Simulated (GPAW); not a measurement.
# ZnCr3B: cost and accuracy of the k mesh

Wanted: the cheapest choice of the k mesh that holds the magnetic results of ZnCr3B.

Program: GPAW 26.7.0. Level of theory: PBE; plane waves with GPAW's PAW setups, scalar-relativistic. Results are calculated unless marked as measured.

## 1. Starting point

Symmetry: Pm-3m, No. 221, cubic system. The conventional cell has a = 3.889 Å, b = 3.889 Å, c = 3.889 Å, α = 90.00°, β = 90.00°, γ = 90.00°. Nearest to Cr lie 2 B at 1.94 Å and 8 Cr at 2.75 Å and 4 Zn at 2.75 Å. Nearest to Zn lie 12 Cr at 2.75 Å. B has 6 Cr at 1.94 Å nearest. invented: Mn3ZnC (Pm-3m) with B for C, Cr for Mn. Farther neighbours are not listed.

As a file:

```
Cr Zn B
1.0
     3.88894    0.00000    0.00000
     0.00000    3.88894    0.00000
     0.00000    0.00000    3.88894
Cr Zn B
3 1 1
Cartesian
  0.0000 1.9445 1.9445
  1.9445 1.9445 0.0000
  1.9445 0.0000 1.9445
  0.0000 0.0000 0.0000
  1.9445 1.9445 1.9445
```

The cell is a made-up one and need not be a known phase.

## 2. Rung 1 (mesh 2×2×2), start ferro +++

The ladder starts at a coarse mesh; cost grows with the number of points.

order1.py reads:

```python
import json
import numpy as np
from ase import Atoms
from ase.parallel import paropen, parprint
from gpaw import GPAW

atoms = Atoms(['Cr', 'Cr', 'Cr', 'Zn', 'B'],
    cell=[[3.888942, 0.0, 0.0],
         [0.0, 3.888942, 0.0],
         [0.0, 0.0, 3.888942]],
    scaled_positions=[[0.0, 0.5, 0.5],
         [0.5, 0.5, 0.0],
         [0.5, 0.0, 0.5],
         [0.0, 0.0, 0.0],
         [0.5, 0.5, 0.5]],
    pbc=True,
    magmoms=[2.5, 2.5, 2.5, 0.0, 0.0])
atoms.calc = GPAW(mode={'name': 'pw', 'ecut': 700},
    xc='PBE',
    kpts={'size': (2, 2, 2), 'gamma': True},
    occupations={'name': 'fermi-dirac', 'width': 0.1},
    convergence={'density': 1e-05, 'energy': 1e-05},
    maxiter=200,
    symmetry={'tolerance': 1e-4},
    txt='order1.txt')
e = atoms.get_potential_energy(force_consistent=True)
res = {'free_energy': e, 'energy_sigma0': atoms.get_potential_energy(), 'fermi_energy': atoms.calc.get_fermi_level()}
res['moments'] = atoms.get_magnetic_moments().tolist()
res['total'] = atoms.get_magnetic_moment()
parprint('site moments (muB):', np.round(res['moments'], 3))
parprint(f"total moment: {res['total']:.3f} muB")
parprint(f'free energy: {e:.6f} eV')
atoms.calc.write('order1.gpw')
with paropen('results.json', 'w') as f:
    json.dump(res, f)
```

On the command line:

```console
$ OMP_NUM_THREADS=1 mpirun -n 4 gpaw python order1.py > order1.log
```

Numbers of over 12 decimals in the logs are rounded to 6 here.

Log:

```text
site moments (muB): [ 1.399  1.399  1.399 -0.038 -0.042]
total moment: 4.471 muB
free energy: -34.006987 eV

--- order1.txt ---
Input parameters:
  mode=PW(ecut=700),
  convergence={'density': 1e-05, 'energy': 1e-05},
  kpts=MonkhorstPack(size=(2, 2, 2), gamma=True),
  maxiter=200,
  occupations=Occupations(name='fermi-dirac', width=0.1),
  symmetry=Symmetry(tolerance=0.0001),
  xc=XC(name='PBE')

Diagonalizing LCAO Hamiltonian
Converting LCAO to pw mode
   .---------.
  /|         |
 * |         |
 |Cr   B     |
 | |  Cr     |
 | .---------.
 |/    Cr   /
 Zn--------*

Atoms  # Å, Bohr magnetons
|   | symbol |        x |        y |        z |    initial magnetic moments |
|---|--------|----------|----------|----------|-----------------------------|
| 0 |     Cr | 0.000000 | 1.944471 | 1.944471 | ( 0.0000,  0.0000,  2.5000) |
| 1 |     Cr | 1.944471 | 1.944471 | 0.000000 | ( 0.0000,  0.0000,  2.5000) |
| 2 |     Cr | 1.944471 | 0.000000 | 1.944471 | ( 0.0000,  0.0000,  2.5000) |
| 3 |     Zn | 0.000000 | 0.000000 | 0.000000 | ( 0.0000,  0.0000,  0.0000) |
| 4 |      B | 1.944471 | 1.944471 | 1.944471 | ( 0.0000,  0.0000,  0.0000) |

Unit cell  # Å
| periodic |        x |        y |        z |  lengths |    angles |
|----------|----------|----------|----------|----------|-----------|
|      yes | 3.888942 | 0.000000 | 0.000000 | 3.888942 | 90.000000 |
|      yes | 0.000000 | 3.888942 | 0.000000 | 3.888942 | 90.000000 |
|      yes | 0.000000 | 0.000000 | 3.888942 | 3.888942 | 90.000000 |

Number of symmetries: 48

BZ-sampling:
  Number of BZ points: 8
  Number of IBZ points: 4

  Monkhorst-Pack size: [2, 2, 2]
  Monkhorst-Pack shift: [0.25, 0.25, 0.25]

Plane wave coefficients: 2517
Cutoff: 700.0 eV

Spin-components: 2 (collinear spins)
Bands:           29
Projectors:      29
Spin-degeneracy: 1
Datatype:        complex128

Parallelization:
  kpt:    4
  domain: 1
  band:   1

Density:
  Valence electrons: 33.0
  Components: 2
  Grid points: [24 24 24]
  Charge: 0.0  # |e|

Potential:
  Grid points: [24 24 24]

[... setups left out ...]
Reference energy: -135277.948569  # eV

eigensolver:
  PPCG
  Converge bands: occupied
  niter=2

density mixing:
  MSR1-Mixer
  Pratt-step length: 0.05
  Maximum mixing coefficient: 0.75
  Old densities: 10
  SVD Regularization: 0.005
  Good broyden scale: 1.0
  Trust region scale: 1.0
  Backstep threshold: 4.0
  History deletion threshold: 6.0
  Fourier metric: weight=20.0, sigma=0.015

occupation numbers:
  Fermi-Dirac:
    width: 0.1000  # eV

poisson solver:
  ecut: 5600.0  # eV

xc functional:
  name: PBE with 2 nearest neighbor stencil

convergence criteria:
- Maximum integral of absolute [dens]ity change: 1e-05 electrons / valence electron
- Maximum [total energy] change in last 3 cyles: 1e-05 eV / valence electron
- Maximum integral of absolute [eigenst]ate change: 4e-08 eV^2 / valence electron
maximum number of iterations: 200

SCF iterations
|iter     |      energy | eigst |  dens |  magmom |
|---------|-------------|-------|-------|---------|
|iter:   1|       0s |  -38.779888 | +0.52 |       |  +7.4776|
|iter:   2|       0s |  -36.915632 | -0.99 | -0.72 |  +7.3666|
|iter:   3|       1s |  -33.893777 | -0.62 | -0.79 |  +6.8998|
|iter:   4|       1s |  -33.693031 | -1.27 | -1.06 |  +6.6097|
|iter:   5|       1s |  -33.751528 | -2.20 | -1.15 |  +6.3158|
|iter:   6|       2s |  -33.852245 | -2.08 | -1.27 |  +5.6911|
|iter:   7|       2s |  -33.881233 | -2.52 | -1.68 |  +5.2940|
|iter:   8|       2s |  -33.884016 | -3.51 | -2.20 |  +5.1435|
|iter:   9|       3s |  -33.885116 | -3.76 | -2.47 |  +5.0442|
|iter:  10|       3s |  -33.885171 | -3.84 | -2.42 |  +4.9095|
|iter:  11|       4s |  -33.885674 | -4.03 | -2.59 |  +4.7757|
|iter:  12|       4s |  -33.886312 | -3.74 | -2.64 |  +4.5643|
|iter:  13|       4s |  -33.885810 | -4.45 | -2.85 |  +4.5100|
|iter:  14|       5s |  -33.885683 | -4.86 | -3.27 |  +4.4555|
|iter:  15|       5s |  -33.885483c| -5.20 | -3.54 |  +4.4762|
|iter:  16|       5s |  -33.885479c| -6.19 | -4.01 |  +4.4712|
|iter:  17|       6s |  -33.885468c| -6.91 | -4.40 |  +4.4712|
|iter:  18|       6s |  -33.885470c| -6.88 | -4.79 |  +4.4723|
|iter:  19|       6s |  -33.885473c| -7.44c| -5.06c|  +4.4714|

Converged in 19 steps
Energy contributions relative to reference atoms: (reference = -135277.948569)

Energy contributions:
  Kinetic:         -29.258731
  Coulomb:          17.974703
  Zero:              0.594481
  External:          0.000000
  Xc:              -23.074412
  Entropy:          -0.243028
  Spinorbit:         0.000000
  ----------------------------
  Free energy:     -34.006987
  Extrapolated:    -33.885473

dipole moment: (-17.106242, -17.106242, -17.106242)  # |e|*Ang

Total magnetic moment: (0.000000, 0.000000, 4.471438)

Local magnetic moments
|        x |        y |         z |
|----------|----------|-----------|
| 0.000000 | 0.000000 |  1.399344 |  # Cr   0
| 0.000000 | 0.000000 |  1.399344 |  # Cr   1
| 0.000000 | 0.000000 |  1.399344 |  # Cr   2
| 0.000000 | 0.000000 | -0.037923 |  # Zn   3
| 0.000000 | 0.000000 | -0.042382 |  # B    4

Fermi level: 8.786
Eigenvalues  # (at kpt = [0.000, 0.000, 0.000])
| band index |      eig [eV] | occ [0-1] |      eig [eV] | occ [0-1] |
|------------|---------------|-----------|---------------|-----------|
|          0 |        -1.084 |     1.000 |        -0.926 |     1.000 |
|        ... |               |           |               |           |
|          9 |         6.235 |     1.000 |         7.149 |     1.000 |
|         10 |         6.481 |     1.000 |         7.937 |     1.000 |
|         11 |         6.481 |     1.000 |         7.937 |     1.000 |
|         12 |         8.043 |     0.999 |         8.134 |     0.999 |
|         13 |         8.043 |     0.999 |         8.134 |     0.999 |
|         14 |         8.043 |     0.999 |         8.134 |     0.999 |
|         15 |         8.731 |     0.635 |        10.041 |     0.000 |
|         16 |         8.731 |     0.635 |        10.041 |     0.000 |
|         17 |         8.731 |     0.635 |        10.041 |     0.000 |
|         18 |         8.883 |     0.274 |        10.267 |     0.000 |
|         19 |         8.883 |     0.274 |        10.267 |     0.000 |
|         20 |         9.581 |     0.000 |        11.366 |     0.000 |
|         21 |        10.156 |     0.000 |        11.366 |     0.000 |
|         22 |        10.156 |     0.000 |        11.366 |     0.000 |
|         23 |        10.156 |     0.000 |        11.665 |     0.000 |
|        ... |               |           |               |           |
|         28 |        16.669 |     0.000 |        17.710 |     0.000 |

No gap
No difference between direct/indirect transitions
```

Elapsed: 14 s, on 4 MPI ranks of Intel Xeon Platinum 8488C (Sapphire Rapids), shared host; peak memory 0.82 GiB; 53 s of CPU time.

Spin moment in the augmentation sphere by atom:

```
atom  spin moment in the augmentation sphere (μB)
 Cr1                                         1.40
 Cr2                                         1.40
 Cr3                                         1.40
 Zn4                                        -0.04
  B5                                        -0.04
```

Read from the output:

- magnetization: 4.471 μB
- final state: ferromagnetic

After 19 cycles the largest moment stands at 1.40 μB.

## 3. Rung 1 (mesh 2×2×2), start ferri ++-

The second start gives the energy difference between the two end states, the quantity that is followed up the ladder.

order2.py is the script of step 2 with these lines changed:

```diff
@@ -16,3 +16,3 @@
     pbc=True,
-    magmoms=[2.5, 2.5, 2.5, 0.0, 0.0])
+    magmoms=[2.5, 2.5, -2.5, 0.0, 0.0])
 atoms.calc = GPAW(mode={'name': 'pw', 'ecut': 700},
@@ -24,3 +24,3 @@
     symmetry={'tolerance': 1e-4},
-    txt='order1.txt')
+    txt='order2.txt')
 e = atoms.get_potential_energy(force_consistent=True)
@@ -32,3 +32,3 @@
 parprint(f'free energy: {e:.6f} eV')
-atoms.calc.write('order1.gpw')
+atoms.calc.write('order2.gpw')
 with paropen('results.json', 'w') as f:
```

On the command line:

```console
$ OMP_NUM_THREADS=1 mpirun -n 4 gpaw python order2.py > order2.log
```

Log:

```text
site moments (muB): [ 1.84   1.84  -2.105 -0.014 -0.02 ]
total moment: 1.677 muB
free energy: -34.282728 eV

--- order2.txt ---
Input parameters:
  mode=PW(ecut=700),
  convergence={'density': 1e-05, 'energy': 1e-05},
  kpts=MonkhorstPack(size=(2, 2, 2), gamma=True),
  maxiter=200,
  occupations=Occupations(name='fermi-dirac', width=0.1),
  symmetry=Symmetry(tolerance=0.0001),
  xc=XC(name='PBE')

Diagonalizing LCAO Hamiltonian
Converting LCAO to pw mode
   .---------.
  /|         |
 * |         |
 |Cr   B     |
 | |  Cr     |
 | .---------.
 |/    Cr   /
 Zn--------*

Atoms  # Å, Bohr magnetons
|   | symbol |        x |        y |        z |    initial magnetic moments |
|---|--------|----------|----------|----------|-----------------------------|
| 0 |     Cr | 0.000000 | 1.944471 | 1.944471 | ( 0.0000,  0.0000,  2.5000) |
| 1 |     Cr | 1.944471 | 1.944471 | 0.000000 | ( 0.0000,  0.0000,  2.5000) |
| 2 |     Cr | 1.944471 | 0.000000 | 1.944471 | ( 0.0000,  0.0000, -2.5000) |
| 3 |     Zn | 0.000000 | 0.000000 | 0.000000 | ( 0.0000,  0.0000,  0.0000) |
| 4 |      B | 1.944471 | 1.944471 | 1.944471 | ( 0.0000,  0.0000,  0.0000) |

Number of symmetries: 16

BZ-sampling:
  Number of BZ points: 8
  Number of IBZ points: 6

  Monkhorst-Pack size: [2, 2, 2]
  Monkhorst-Pack shift: [0.25, 0.25, 0.25]

Plane wave coefficients: 2517
Cutoff: 700.0 eV

Spin-components: 2 (collinear spins)
Bands:           26
Projectors:      29
Spin-degeneracy: 1
Datatype:        complex128

Parallelization:
  kpt:    4
  domain: 1
  band:   1

Density:
  Valence electrons: 33.0
  Components: 2
  Grid points: [24 24 24]
[...]
Converged in 20 steps
Energy contributions relative to reference atoms: (reference = -135277.948569)

Energy contributions:
  Kinetic:         -19.284869
  Coulomb:          10.002111
  Zero:              0.576109
  External:          0.000000
  Xc:              -25.393553
  Entropy:          -0.182527
  Spinorbit:         0.000000
  ----------------------------
  Free energy:     -34.282728
  Extrapolated:    -34.191465

dipole moment: (-17.081021, -17.089700, -17.081021)  # |e|*Ang

Total magnetic moment: (0.000000, 0.000000, 1.676837)

Local magnetic moments
|        x |        y |         z |
|----------|----------|-----------|
| 0.000000 | 0.000000 |  1.839543 |  # Cr   0
| 0.000000 | 0.000000 |  1.839543 |  # Cr   1
| 0.000000 | 0.000000 | -2.104688 |  # Cr   2
| 0.000000 | 0.000000 | -0.013905 |  # Zn   3
| 0.000000 | 0.000000 | -0.019690 |  # B    4

Fermi level: 8.866
Eigenvalues  # (at kpt = [0.000, 0.000, 0.000])
| band index |      eig [eV] | occ [0-1] |      eig [eV] | occ [0-1] |
|------------|---------------|-----------|---------------|-----------|
|          0 |        -1.044 |     1.000 |        -0.988 |     1.000 |
|        ... |               |           |               |           |
|          9 |         6.622 |     1.000 |         6.819 |     1.000 |
|         10 |         6.622 |     1.000 |         7.128 |     1.000 |
|         11 |         7.314 |     1.000 |         8.003 |     1.000 |
|         12 |         8.029 |     1.000 |         8.029 |     1.000 |
[...]
|         21 |        10.716 |     0.000 |        11.149 |     0.000 |
|         22 |        11.145 |     0.000 |        11.384 |     0.000 |
|         23 |        11.145 |     0.000 |        11.690 |     0.000 |
|        ... |               |           |               |           |
|         25 |        14.522 |     0.000 |        14.479 |     0.000 |

No gap
No difference between direct/indirect transitions
```

It took 13 s on 4 MPI ranks; peak memory 0.83 GiB; 49 s of CPU time.

Spin moment in the augmentation sphere by atom:

```
atom  spin moment in the augmentation sphere (μB)
 Cr1                                         1.84
 Cr2                                         1.84
 Cr3                                        -2.10
 Zn4                                        -0.01
  B5                                        -0.02
```

Numbers from this step:

```
magnetization : 1.677 μB
final state   : ferrimagnetic
```

This start lies -91.9 meV a seeded atom from the first; its largest moment is 2.10 μB.

## 4. Rung 2 (mesh 4×4×4), start ferro +++

order1.py is the script of step 2 with these lines changed:

```diff
@@ -19,3 +19,3 @@
     xc='PBE',
-    kpts={'size': (2, 2, 2), 'gamma': True},
+    kpts={'size': (4, 4, 4), 'gamma': True},
     occupations={'name': 'fermi-dirac', 'width': 0.1},
```

On the command line:

```console
$ OMP_NUM_THREADS=1 mpirun -n 4 gpaw python order1.py > order1.log
```

Log:

```text
site moments (muB): [ 0.702  0.702  0.702 -0.015 -0.014]
total moment: 2.239 muB
free energy: -34.457064 eV

--- order1.txt ---
Input parameters:
  mode=PW(ecut=700),
  convergence={'density': 1e-05, 'energy': 1e-05},
  kpts=MonkhorstPack(size=(4, 4, 4), gamma=True),
  maxiter=200,
  occupations=Occupations(name='fermi-dirac', width=0.1),
  symmetry=Symmetry(tolerance=0.0001),
  xc=XC(name='PBE')

[...]
|         10 |         6.862 |     1.000 |         7.485 |     1.000 |
[...]
|         20 |        10.104 |     0.000 |        11.019 |     0.000 |
|         21 |        10.517 |     0.000 |        11.115 |     0.000 |
|         22 |        10.517 |     0.000 |        11.115 |     0.000 |
|        ... |               |           |               |           |
|         28 |        16.935 |     0.000 |        17.378 |     0.000 |

No gap
No difference between direct/indirect transitions

[key lines of the parts left out:]
Free energy:     -34.457064
Converged in 19 steps
dipole moment: (-17.086800, -17.086800, -17.086800)  # |e|*Ang
Fermi level: 8.899
```

The job ended after 17 s (4 MPI ranks; peak memory 0.85 GiB).

Read from the output:

| Quantity | Value |
| --- | --- |
| magnetization | 2.239 μB |
| final state | ferromagnetic |
| largest moment | 0.7019 μB |

The largest moment moves by -0.70 μB from rung 1, at 1.3 times its CPU time.

## 5. Rung 2 (mesh 4×4×4), start ferri ++-

order2.py is the script of step 3 with these lines changed:

```diff
@@ -19,3 +19,3 @@
     xc='PBE',
-    kpts={'size': (2, 2, 2), 'gamma': True},
+    kpts={'size': (4, 4, 4), 'gamma': True},
     occupations={'name': 'fermi-dirac', 'width': 0.1},
```

On the command line:

```console
$ OMP_NUM_THREADS=1 mpirun -n 4 gpaw python order2.py > order2.log
```

Log:

```text
site moments (muB): [ 1.55   1.55  -1.66  -0.014 -0.012]
total moment: 1.528 muB
free energy: -34.611148 eV

--- order2.txt ---
Input parameters:
  mode=PW(ecut=700),
  convergence={'density': 1e-05, 'energy': 1e-05},
  kpts=MonkhorstPack(size=(4, 4, 4), gamma=True),
  maxiter=200,
  occupations=Occupations(name='fermi-dirac', width=0.1),
  symmetry=Symmetry(tolerance=0.0001),
  xc=XC(name='PBE')

[...]
|         12 |         8.046 |     1.000 |         8.052 |     1.000 |
[...]
|         21 |        10.663 |     0.000 |        11.111 |     0.000 |
|         22 |        11.099 |     0.000 |        11.288 |     0.000 |
|         23 |        11.099 |     0.000 |        11.693 |     0.000 |
|        ... |               |           |               |           |
|         25 |        14.479 |     0.000 |        14.462 |     0.000 |

No gap
No difference between direct/indirect transitions

[key lines of the parts left out:]
Free energy:     -34.611148
Converged in 20 steps
dipole moment: (-17.058167, -17.067318, -17.058167)  # |e|*Ang
Fermi level: 9.005
```

The job ended after 20 s (4 MPI ranks; peak memory 0.86 GiB; 80 s of CPU time).

Read from the output:

```
magnetization  : 1.528 μB
final state    : ferrimagnetic
largest moment : 1.660 μB
```

This start lies -51.4 meV a seeded atom from the first, a change of +40.6 meV since rung 1; its largest moment is 1.66 μB.

## 6. Rung 3 (mesh 6×6×6), start ferro +++

order1.py is the script of step 4 with these lines changed:

```diff
@@ -19,3 +19,3 @@
     xc='PBE',
-    kpts={'size': (4, 4, 4), 'gamma': True},
+    kpts={'size': (6, 6, 6), 'gamma': True},
     occupations={'name': 'fermi-dirac', 'width': 0.1},
```

On the command line:

```console
$ OMP_NUM_THREADS=1 mpirun -n 4 gpaw python order1.py > order1.log
```

Log:

```text
site moments (muB): [ 0.56   0.56   0.56  -0.012 -0.011]
total moment: 1.782 muB
free energy: -34.471047 eV

--- order1.txt ---
Input parameters:
  mode=PW(ecut=700),
  convergence={'density': 1e-05, 'energy': 1e-05},
  kpts=MonkhorstPack(size=(6, 6, 6), gamma=True),
  maxiter=200,
  occupations=Occupations(name='fermi-dirac', width=0.1),
  symmetry=Symmetry(tolerance=0.0001),
  xc=XC(name='PBE')

[...]
|         10 |         6.926 |     1.000 |         7.420 |     1.000 |
[...]
|         20 |        10.198 |     0.000 |        10.927 |     0.000 |
|         21 |        10.573 |     0.000 |        11.055 |     0.000 |
|         22 |        10.573 |     0.000 |        11.055 |     0.000 |
|        ... |               |           |               |           |
|         28 |        16.979 |     0.000 |        17.331 |     0.000 |

No gap
No difference between direct/indirect transitions

[key lines of the parts left out:]
Free energy:     -34.471047
Converged in 19 steps
dipole moment: (-17.087805, -17.087805, -17.087805)  # |e|*Ang
Fermi level: 8.935
```

Wall time 24 s (4 MPI ranks); peak memory 0.87 GiB.

Numbers from this step:

| Quantity | Value |
| --- | --- |
| magnetization | 1.782 μB |
| final state | ferromagnetic |
| largest moment | 0.5601 μB |

The largest moment moves by -0.14 μB from rung 2, at 1.5 times its CPU time.

## 7. Rung 3 (mesh 6×6×6), start ferri ++-

order2.py is the script of step 5 with these lines changed:

```diff
@@ -19,3 +19,3 @@
     xc='PBE',
-    kpts={'size': (4, 4, 4), 'gamma': True},
+    kpts={'size': (6, 6, 6), 'gamma': True},
     occupations={'name': 'fermi-dirac', 'width': 0.1},
```

On the command line:

```console
$ OMP_NUM_THREADS=1 mpirun -n 4 gpaw python order2.py > order2.log
```

Log:

```text
site moments (muB): [ 1.422  1.422 -1.759 -0.015 -0.011]
total moment: 1.128 muB
free energy: -34.631090 eV

--- order2.txt ---
Input parameters:
  mode=PW(ecut=700),
  convergence={'density': 1e-05, 'energy': 1e-05},
  kpts=MonkhorstPack(size=(6, 6, 6), gamma=True),
  maxiter=200,
  occupations=Occupations(name='fermi-dirac', width=0.1),
  symmetry=Symmetry(tolerance=0.0001),
  xc=XC(name='PBE')

[...]
|         12 |         8.058 |     1.000 |         8.043 |     1.000 |
[...]
|         21 |        10.735 |     0.000 |        11.052 |     0.000 |
|         22 |        11.166 |     0.000 |        11.208 |     0.000 |
|         23 |        11.166 |     0.000 |        11.614 |     0.000 |
|        ... |               |           |               |           |
|         25 |        14.481 |     0.000 |        14.456 |     0.000 |

No gap
No difference between direct/indirect transitions

[key lines of the parts left out:]
Free energy:     -34.631090
Converged in 20 steps
dipole moment: (-17.064645, -17.064649, -17.064645)  # |e|*Ang
Fermi level: 8.980
```

It took 36 s on 4 MPI ranks; peak memory 0.91 GiB.

Read from the output:

| Item | Value |
| --- | --- |
| magnetization | 1.128 μB |
| final state | ferrimagnetic |
| largest moment | 1.759 μB |

This start lies -53.3 meV a seeded atom from the first, a change of -2.0 meV since rung 2; its largest moment is 1.76 μB.

(Part 1 of 2 ends here.)

[Logs and program files are shortened in this print: banners, set-up blocks, solver, clock and traceback lines can be left out without a mark of their own.]

[Logs are printed without paths, hosts, clocks, repeated set-up lines and the standing remarks that a program may print on its own settings, such as how far it seeks lower states.]

[Hosts, paths, dates, database ids (printed as entryN), source tags and the programs' standing remarks are cut or masked in the printed files.]

[Where a cell is said to come from a database of computed structures, the database is the Materials Project.]
